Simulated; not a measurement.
# Quasiparticle gap of WS2/WS2/WS2 (multilayer of trigonal-prismatic sheets)

Wanted: the fundamental gap of WS2/WS2/WS2 (multilayer of trigonal-prismatic sheets) with a many-body correction, and what it costs.

Calculated with an electronic-structure code; PBE, then G0W0 on it, plane waves, PAW.

Report form: the programs' logs are mostly left out.

### 1. Starting point

The cell holds 9 atoms: 3 W and 6 S. Cell: a = 3.185 Å, b = 3.185 Å, c = 58.000 Å, α = 90.0°, β = 90.0°, γ = 120.0°. Regions: layer 1 (WS2), 3 atoms (1 W and 2 S); layer 2 (WS2), 3 atoms (1 W and 2 S); layer 3 (WS2), 3 atoms (1 W and 2 S). Vacuum lies along c.

The start is a generated structure, not a measured one. At the settings of the band run the largest force is still 0.12 eV/Å. Spin-orbit coupling is left out unless a step names it. The default PAW set here is soft_2. Its files were made with PBE. The Coulomb interaction is cut off across the vacuum.

### 2. Relaxing the structure

A relaxation at this level of theory: leftover forces would pass straight into the levels.

This step: DFT, PBE-D3(BJ), plane waves, PAW.

The input, input.yaml:

```yaml
crystal:
  lattice:
    - [3.185, 0.0, 0.0]
    - [-1.5925, 2.7582909111, 0.0]
    - [0.0, 0.0, 58.0]
  atoms:
    - { symbol: W, position: [0.3333333333, 0.6666666667, 0.394137931] }
    - { symbol: S, position: [0.6666666667, 0.3333333333, 0.4212068966] }
    - { symbol: S, position: [0.6666666667, 0.3333333333, 0.3670689656] }
    - { symbol: W, position: [0.6666666667, 0.3333333333, 0.5] }
    - { symbol: S, position: [0.3333333333, 0.6666666667, 0.5270689655] }
    - { symbol: S, position: [0.3333333333, 0.6666666667, 0.4729310345] }
    - { symbol: W, position: [0.3333333333, 0.6666666667, 0.605862069] }
    - { symbol: S, position: [0.6666666667, 0.3333333333, 0.6329310344] }
    - { symbol: S, position: [0.6666666667, 0.3333333333, 0.5787931034] }
  periodic: [true, true, false]
kpoints:
  mp_grid: { grid: [9, 9, 1] }
hamiltonian:
  xc: pbe
  dispersion: d3bj
scf:
  occupations: { method: fermi_dirac, width: 0.02 }
relax:
  f_tol: 0.01
  max_steps: 100
  cell: {}
```

Launch:

```console
dft run input.yaml --threads 3 --pin off --max-ram 92160MiB --backend cuda --events-out ev --progress --plain --runs-dir out --devices 1 --max-vram 13GiB
```

Run time: 19 s. Hardware: 1 × NVIDIA H100 80GB HBM3 (shared by 6 runs) with 3 threads of AMD EPYC 7R13 (Zen 3), shared host; peak memory 1.1 GiB.

Step by step:

```tsv
step	energy less that of the first step (eV)	largest force component (eV/Å)	volume (Å³)
1	0.0000	0.0879	509.54
2	0.0150	0.2399	489.72
3	-0.0288	0.0333	500.44
4	-0.0293	0.0180	500.27
5	-0.0293	0.0089	500.26
6*	-0.0288	0.0089	500.26
```

Relaxation steps marked * repeat the geometry before them on a plane-wave basis chosen anew for their cell, so energy and pressure can jump there. Relaxation step 2 was tried and not accepted.

Forces are held to the 12 operations that the run works with; a distortion that breaks them can't arise in this run.

```tsv
cell as run	before	after	change
a (Å)	3.185	3.156	-0.9 %
b (Å)	3.185	3.156	-0.9 %
```

The atoms that moved most (Å, along periodic axes as changes of fractional coordinates times the final cell, across vacuum about the mean position):

```tsv
atom	dx	dy	dz	length
S9	0.000	0.000	-0.066	0.066
S2	0.000	0.000	0.066	0.066
W7	0.000	0.000	-0.061	0.061
W1	0.000	0.000	0.061	0.061
S8	0.000	0.000	-0.055	0.055
S3	0.000	0.000	0.055	0.055
```

Final coordinates:

```cif
data_structure
_symmetry_space_group_name_H-M 'P 1'
_symmetry_Int_Tables_number 1
_cell_length_a 3.1559
_cell_length_b 3.1559
_cell_length_c 58.0000
_cell_angle_alpha 90.000
_cell_angle_beta 90.000
_cell_angle_gamma 120.000
_cell_volume 500.26
loop_
_atom_site_label
_atom_site_type_symbol
_atom_site_fract_x
_atom_site_fract_y
_atom_site_fract_z
_atom_site_occupancy
W1 W 0.33333 0.66667 0.39519 1
S2 S 0.66667 0.33333 0.42234 1
S3 S 0.66667 0.33333 0.36801 1
W4 W 0.66667 0.33333 0.50000 1
S5 S 0.33333 0.66667 0.52714 1
S6 S 0.33333 0.66667 0.47286 1
W7 W 0.33333 0.66667 0.60481 1
S8 S 0.66667 0.33333 0.63199 1
S9 S 0.66667 0.33333 0.57766 1
```

### 3. The PBE band structure

The cheap functional maps the bands first; the places of the edges decide which points the dearer methods must see.

This step: DFT, PBE, plane waves, PAW.

The cell differs from the one that the last finished run ended in (c 58.000 → 53.800 Å).

The input, input.yaml:

```yaml
crystal:
  lattice:
    - [3.1558784816, 0.0, 0.0]
    - [-1.5779392408, 2.7330709363, 0.0]
    - [0.0, 0.0, 53.8]
  atoms:
    - { symbol: W, position: [0.3333333333, 0.6666666667, 0.3870100169] }
    - { symbol: S, position: [0.6666666667, 0.3333333333, 0.4162776184] }
    - { symbol: S, position: [0.6666666667, 0.3333333333, 0.3577055322] }
    - { symbol: W, position: [0.6666666667, 0.3333333333, 0.5] }
    - { symbol: S, position: [0.3333333333, 0.6666666667, 0.5292536339] }
    - { symbol: S, position: [0.3333333333, 0.6666666667, 0.4707463661] }
    - { symbol: W, position: [0.3333333333, 0.6666666667, 0.6129899831] }
    - { symbol: S, position: [0.6666666667, 0.3333333333, 0.6422944678] }
    - { symbol: S, position: [0.6666666667, 0.3333333333, 0.5837223816] }
  periodic: [true, true, false]
kpoints:
  mp_grid: { grid: [9, 9, 1] }
  band_path:
    path:
      - [0, 0, 0]
      - [0.5, 0, 0]
      - [0.3333333333333, 0.3333333333333, 0]
      - [0, 0, 0]
    npoints: 10
hamiltonian:
  xc: pbe
scf:
  occupations: { method: fermi_dirac, width: 0.02 }
  n_extra_bands: 7
output:
  eigenvalues: true
  forces: true
  stress: true
  write_density: true
  write_potential: true
  elf: true
  volumetric_format: npy
```

Wall time 12 s (1 × NVIDIA H100 80GB HBM3 (shared by 6 runs) with 3 threads); peak memory 1.1 GiB.

Numbers from this step:

```yaml
filled_bands: 39
gap: 1.134 eV
valence_top_at: Γ
conduction_bottom_at: k = (0.167, 0.167, 0.000)
least_direct_gap: 1.852 eV
cell_height: 53.80 Å
thickness_between_outer_atoms: 15.31 Å
ionisation_potential_top_face: 5.134 eV
electron_affinity_top_face: 4.000 eV
```

The gap is indirect, with the least direct gap 0.72 eV higher.

The electronic bands at the labelled points (eV, zero at the top of the highest nominally filled band):

```tsv
point	band 36	band 37	band 38	band 39	band 40	band 41	band 42	band 43
Γ	-1.90	-0.97	-0.37	0.00	2.36	2.36	2.36	2.36
halfway	-1.95	-1.53	-1.45	-1.42	1.51	1.79	1.92	2.02
M	-1.70	-1.61	-1.52	-1.46	2.39	2.41	2.42	2.70
halfway	-2.59	-1.11	-0.99	-0.91	2.03	2.08	2.11	2.79
K	-2.90	-0.66	-0.57	-0.49	1.36	1.38	1.38	2.22
halfway	-1.85	-1.46	-1.44	-1.43	1.13	1.44	1.77	2.17
Γ	-1.90	-0.97	-0.37	0.00	2.36	2.36	2.36	2.36
```

Electrostatic potential energy in the ca plane at fractional y = 0.333, with atoms of S and W within 0.2 Å of it. With pseudopotentials it is smooth inside the atoms' cores, unlike the true potential.

Ten even steps from '0' (-47 eV) to '9' (0 eV), each cell a mean:
```
99999999999999999974467877764479999998752136
99999999999999999831116888611138999998610003
99999999999999999722205888502227999998500002
99999999999999999841026888620138999998610004
99999999999999999975567777765579999988753247
99999999999999999999887656788999999877887788
99999999999999999999987545789999999877888888
99999999999999999998887656788899999887887778
```
Columns run along c (16.0 Å, from fractional 0.22 to 0.52 of the cell; values clipped at the 3rd and 97th percentile), rows up along a (3.2 Å). Atoms in or near the plane, at fractional coordinates: S at (0.42, 0.67), S at (0.36, 0.67), W at (0.50, 0.67).

ELF in the ca plane at fractional y = 0.333, with atoms of S and W within 0.2 Å of it. It is the smooth field of the valence electrons, not physical close to the nuclei.

Ten even steps from '0' (0.00) to '9' (0.94), each cell a mean:
```
00000000000000146898886323688887201355325542
00000000000001379996477424774699500122266564
00000000000002479993047424740399700012373165
00000000000001368997577423775699500123256663
00000000000000136888885222588886202455424432
00000000000000001234542232245431015777642235
00000000000000000001211242112100026887753346
00000000000000001345652222256542015777632224
```
Columns run along c (16.0 Å, from fractional 0.22 to 0.52 of the cell), rows up along a (3.2 Å). Atoms in or near the plane, at fractional coordinates: S at (0.42, 0.67), S at (0.36, 0.67), W at (0.50, 0.67).

### 4. One-shot GW

G0W0 replaces the xc potential by the self-energy, built once from these orbitals. Only a window of levels is corrected, while the sums run over the empty bands that the input names.

This step: G0W0 on PBE, plane waves, PAW.

input.yaml, the sections that differ from step 3:

```yaml
kpoints:
  mp_grid: { grid: [9, 9, 1] }
scf:
  occupations: { method: fixed }
  convergence: { dr2_threshold: 1.0e-10 }
gw:
  n_empty_bands: 617
  ecut_chi: 70.0
  qp_bands: [v3, c3]
  qp_kpoints: band_edges
  screening: { model: contour_deformation }
# crystal, hamiltonian: as in step 3
# output: removed
```

It took 2.9 min on 1 × NVIDIA H100 80GB HBM3 (shared by 6 runs) with 3 threads; peak memory 3.4 GiB; 5.2 min of CPU time.

Numbers from this step:

| Property | Result |
| --- | --- |
| bands summed | 656 |
| plane waves in the screening matrix | 601 |
| q-points in the mesh | 81 |
| G0W0 gap on the mesh | 1.722 eV |
| k of the valence top | 0, 0, 0 |
| k of the conduction bottom | 0.1111, 0.2222, 0 |
| starting gap on the mesh | 1.236 eV |
| Z at the valence top | 0.7543 |
| Z at the conduction bottom | 0.7604 |
| least direct G0W0 gap on the computed points | 2.436 eV |

The gap on the mesh goes from 1.24 eV to 1.72 eV, a correction of +0.49 eV. Between the two edge states, bare exchange in place of the xc potential would open the gap by 4.72 eV, and correlation takes back 4.24 eV. The start differs from the 1.13 eV found before because this mesh misses an edge.

Limits: finite bands, cutoff and mesh; coarse mesh for a sheet; no spin-orbit coupling. v1 is the top filled band, c1 the lowest empty one. The levels before and after the correction (eV, zero at the valence-band top of each column):

```tsv
	conduction bottom	valence top
Kohn-Sham	1.24	0.00
G0W0	1.72	0.00
```

```tsv
	level	occupation	energy (eV)
Kohn-Sham	Γ v3	2	-0.968
Kohn-Sham	Γ v2	2	-0.368
Kohn-Sham	Γ v1	2	0.000
Kohn-Sham	Γ c1-c2	0	2.357
Kohn-Sham	Γ c3	0	2.365
Kohn-Sham	(0.111 0.222 0) v3	2	-1.529
Kohn-Sham	(0.111 0.222 0) v2	2	-1.486
Kohn-Sham	(0.111 0.222 0) v1	2	-1.467
Kohn-Sham	(0.111 0.222 0) c1	0	1.236
Kohn-Sham	(0.111 0.222 0) c2	0	1.525
Kohn-Sham	(0.111 0.222 0) c3	0	1.832
G0W0	Γ v3	2	-1.100
G0W0	Γ v2	2	-0.438
G0W0	Γ v1	2	0.000
G0W0	Γ c1-c2	0	3.003
G0W0	Γ c3	0	3.016
G0W0	(0.111 0.222 0) v3	2	-1.617
G0W0	(0.111 0.222 0) v2	2	-1.584
G0W0	(0.111 0.222 0) v1	2	-1.554
G0W0	(0.111 0.222 0) c1	0	1.722
G0W0	(0.111 0.222 0) c2	0	2.061
G0W0	(0.111 0.222 0) c3	0	2.403
```

The parts of the quasiparticle energy at the two band edges (eV; QP = start + Σx + Σc − Vxc):

```tsv
run	edge	start	Σx	Σc	Vxc	Z	QP
G0W0	valence top	-5.13	-19.32	0.71	-18.60	0.75	-5.15
G0W0	conduction bottom	-3.90	-13.32	-3.53	-17.32	0.76	-3.42
```

The mesh misses an edge: the PBE gap is 1.24 eV on it and 1.13 eV over path and its own mesh together. Taking the shift of +0.49 eV as rigid gives 1.62 eV for the zone.

### 5. What spin-orbit coupling does to the gap

Spin-orbit coupling can split or shift the edges; a non-collinear run measures by how much.

This step: DFT, PBE with spin-orbit coupling, plane waves, PAW.

input.yaml, the sections that differ from step 4:

```yaml
kpoints:
  mp_grid: { grid: [9, 9, 1] }
  band_path:
    path:
      - [0.0, 0.0, 0.0]
      - [0.5, 0.0, 0.0]
      - [0.3333333333, 0.3333333333, 0.0]
      - [0.1666666667, 0.1666666667, 0.0]
    npoints: 1
scf:
  occupations: { method: fermi_dirac, width: 0.02 }
  n_extra_bands: 14
magnetization:
  noncollinear: true
  spin_orbit: true
output:
  eigenvalues: true
  forces: true
  stress: true
  write_density: true
  write_potential: true
  elf: true
  volumetric_format: npy
# crystal, hamiltonian: as in step 4
# gw: removed
```

The job ended after 11 s (1 × NVIDIA H100 80GB HBM3 (shared by 6 runs) with 3 threads; peak memory 1.5 GiB).

This step gave:

| Item | Value |
| --- | --- |
| gap | 1.079 eV |
| valence top at | Γ |
| conduction bottom at | k = (0.167, 0.167, 0.000) |
| least direct gap | 1.643 eV |
| cell height | 53.80 Å |
| thickness between outer atoms | 15.31 Å |
| ionisation potential (top face) | 5.114 eV |
| electron affinity (top face) | 4.035 eV |

The gap stands −0.06 eV against PBE.

With spin-orbit coupling the PBE gap goes from 1.134 eV to 1.079 eV, a change of −0.055 eV, read at the same corners and edge points and on the mesh. Added to the G0W0 gap, 1.621 eV (1.722 eV on the mesh, less 0.102 eV for edges off it), it gives 1.565 eV.

### 6. Outcome

- PBE gap: 1.13 eV, indirect
- G0W0 gap on the mesh: 1.72 eV, from k = Γ to k = (0.111, 0.222, 0.000)
- G0W0 gap over the zone (rigid shift): 1.62 eV
- with the spin-orbit change: 1.57 eV
- GW settings: 9×9×1 mesh, 617 empty bands, screening to 70 eV
- known limits: not at the basis limit; coarse mesh for a sheet

G0W0 changes the gap by +0.49 eV, from 1.24 eV to 1.72 eV on the mesh: the valence edge shifts by −0.01 eV and the conduction edge by +0.47 eV on the run's own scale; in a sheet such absolute shifts are far from their band limit. Z is 0.75 and 0.76 at the edges, as usual for well-defined quasiparticles. The GW step took 2.9 min, about 15 times the 12 s of the PBE step. The run is at finite bands, cutoff and mesh; with a second rung (285 bands and 38 eV gave 1.67 eV, 656 bands and 70 eV 1.72 eV), a line in one over the bands estimates the limit at 1.76 eV on this mesh. The mesh in the plane is coarse for a sheet; gap and any exciton binding can still move on denser ones.

[Paths, hosts, dates, memory and timing lines, banners, echoed tables and standing remarks are left out of the program output.]

[Logs are printed without paths, hosts, clocks, repeated set-up lines and the standing remarks that a program may print on its own settings, such as how far it seeks lower states.]

[Runs of the session that timed out or met a known fault of the program may be left out.]

[Cells called generated may have been cut or substituted from an entry of the Crystallography Open Database or the Materials Project.]

[Hosts, paths, dates, database ids (printed as entryN), source tags and the programs' standing remarks are cut or masked in the printed files.]
